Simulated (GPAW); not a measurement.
# Calculated records

## 1T-SrClI monolayer: simulated STM images

The cell holds 3 atoms: 1 I, 1 Sr and 1 Cl. Its edges and angles: a = 4.609 Å, b = 4.609 Å, c = 19.226 Å, α = 90.0°, β = 90.0°, γ = 120.0°. Vacuum lies along c.

```yaml
method: GPAW, PAW setups; slab in vacuum (and 1 further level or step)
program: GPAW 26.7.0
settings_of_one_run: mode pw, cutoff 400 eV, PBE, k mesh (9, 9), fermi-dirac smearing, smearing width 0.05 eV, nbands 160, dipole on, probe 5.8 Å, height 3.5 Å, vac 8 Å, STM (-1, 1) V
cost: 3 runs, 13 min in all on 1 thread of Arm Neoverse V1, shared host (the runs of this entry)
notes: The levels nearest the Fermi level on the mesh lie 4.34 eV apart, so the slab is gapped there: the smearing puts the Fermi level inside the gap, and from either face the ionisation energy is the work function plus 2.2 eV. Both are Kohn-Sham levels on the mesh, and semilocal gaps are too small, so the affinity tends to come out too large and the ionisation energy too small. The relaxation of atoms and cell ran in a fully periodic cell without the dipole layer, so the atoms of this polar layer felt a small spurious field. The layer’s cell and atoms come from the relaxation; spin-orbit coupling and temperature are left out.
work_function_upper_and_lower_face_fermi_level_placed_in_the_gap_by_the_smearing: 4.012 and 4.763 eV
ionisation_energy_from_the_upper_face_highest_filled_level_on_the_mesh: 6.24 eV
electron_affinity_from_the_upper_face_lowest_empty_kohn_sham_level_on_the_mesh: 1.90 eV
dipole_along_the_normal: 0.0765 e Å
```

With plane waves and PBE the ionisation energy from the upper face is 6.24 eV and the Kohn-Sham electron affinity 1.90 eV. The two faces differ by 0.75 eV, the step that the slab's dipole makes (e p/(ε0 A) gives 0.75 eV), so the dipole layer is needed.

[Logs are printed without paths, hosts, clocks, repeated set-up lines and the standing remarks that a program may print on its own settings, such as how far it seeks lower states.]

[Hosts, paths, dates, database ids (printed as entryN), source tags and the programs' standing remarks are cut or masked in the printed files.]
